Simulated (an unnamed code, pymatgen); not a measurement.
# What cell gives these lines?

The list is the powder pattern of one crystalline phase, taken with neutrons of λ = 1.594 Å. Its formula is HAuS2. Its calculated density is 5.00 g/cm³.

Calculated pattern (pymatgen): kinematic powder neutron diffraction, constant wavelength, bound coherent scattering lengths of natural elements, Lorentz factor 1/(sin² θ cos θ), nuclear scattering alone, isotropic B of 0.26 Å² (Au), 0.38 Å² (S) and 0.76 Å² (H). Listed are the 25 strongest lines between 5° and 65°, the first 20.

| 2θ (°) | d (Å) | I |
| --- | --- | --- |
| 17.743 | 5.1680 | 84.5 |
| 19.427 | 4.7237 | 17.9 |
| 24.931 | 3.6923 | 100.0 |
| 27.789 | 3.3190 | 26.8 |
| 27.849 | 3.3120 | 9.7 |
| 33.752 | 2.7454 | 23.5 |
| 39.574 | 2.3543 | 52.6 |
| 41.641 | 2.2423 | 29.3 |
| 45.068 | 2.0797 | 19.9 |
| 45.112 | 2.0778 | 61.8 |
| 45.407 | 2.0650 | 8.4 |
| 46.914 | 2.0022 | 51.6 |
| 51.152 | 1.8461 | 6.6 |
| 52.086 | 1.8153 | 18.2 |
| 53.443 | 1.7725 | 8.2 |
| 55.117 | 1.7227 | 12.6 |
| 56.766 | 1.6766 | 18.7 |
| 56.866 | 1.6739 | 11.7 |
| 57.108 | 1.6674 | 44.5 |
| 57.405 | 1.6595 | 5.0 |

Find the lattice, the cell and the symmetry.

A cell with monoclinic axes accounts for every line: 1/d² = h²a*² + k²b*² + l²c*² + 2hl a*c* cos β*. Least squares over the listed lines gives a*² = 0.011204, b*² = 0.079575, c*² = 0.037441 and 2a*c* cos β* = 0.004453 Å⁻².

| 2θ (°) | 1/d² obs | hkl | 1/d² calc |
| --- | --- | --- | --- |
| 17.743 | 0.03744 | 001 | 0.03744 |
| 19.427 | 0.04482 | 200 | 0.04482 |
| 24.931 | 0.07335 | 2 0 -1 | 0.07335 |
| 27.789 | 0.09078 | 110 | 0.09078 |
| 27.849 | 0.09117 | 201 | 0.09116 |
| 33.752 | 0.13267 | 111 | 0.13267 |
| 39.574 | 0.18041 | 310 | 0.18041 |
| 41.641 | 0.19889 | 4 0 -1 | 0.19889 |
| 45.068 | 0.23121 | 311 | 0.23121 |
| 45.112 | 0.23164 | 1 1 -2 | 0.23164 |
| 45.407 | 0.23452 | 401 | 0.23452 |
| 46.914 | 0.24945 | 112 | 0.24945 |
| 51.152 | 0.29340 | 4 0 -2 | 0.29340 |
| 52.086 | 0.30346 | 3 1 -2 | 0.30346 |
| 53.443 | 0.31830 | 020 | 0.31830 |
| 55.117 | 0.33697 | 003 | 0.33697 |
| 56.766 | 0.35574 | 021 | 0.35574 |
| 56.866 | 0.35689 | 312 | 0.35689 |
| 57.108 | 0.35968 | 510 | 0.35967 |
| 57.405 | 0.36311 | 220 | 0.36312 |

Cell: a = 9.5038 Å, b = 3.5450 Å, c = 5.1988 Å, β = 96.24°; volume 174.1 Å³. Other choices of a and c in the same plane describe the same lattice.

All indices obey h+k=2n, so the lattice is C-centred (C). The space group sets no further condition on zones or rows. Absences alone leave C2, Cm and C2/m; intensities must choose among them.

Z = ρV/(1.6605 M) = 5.00 × 174.1/(1.6605 × 262.10) = 2.00, so Z = 2.

The pattern was computed from this structure, HAuS2, C2/m (no. 12):

```csv
site,atom,x,y,z
2b,Au,0,1/2,0
4i,S,0.1021,0,0.2601
2c,H,0,0,1/2
```

A made-up structure: cell and coordinates come from a PBE relaxation of a made-up starting structure.

What the underlying runs cost (HAuS2), all on 4 threads of Intel Xeon Platinum 8559C (Emerald Rapids), shared host:

| program | run | level | atoms | k-mesh | cutoff | wall time |
| --- | --- | --- | --- | --- | --- | --- |
| pymatgen | neutron powder pattern | – | – | – | – | 1.1 s |
| unnamed code | cell relaxation | PBE | 4 | 8×8×5 | 420 eV | 20 s |

[Logs are printed without paths, hosts, clocks, repeated set-up lines and the standing remarks that a program may print on its own settings, such as how far it seeks lower states.]

[A formula made up here can match a known compound.]
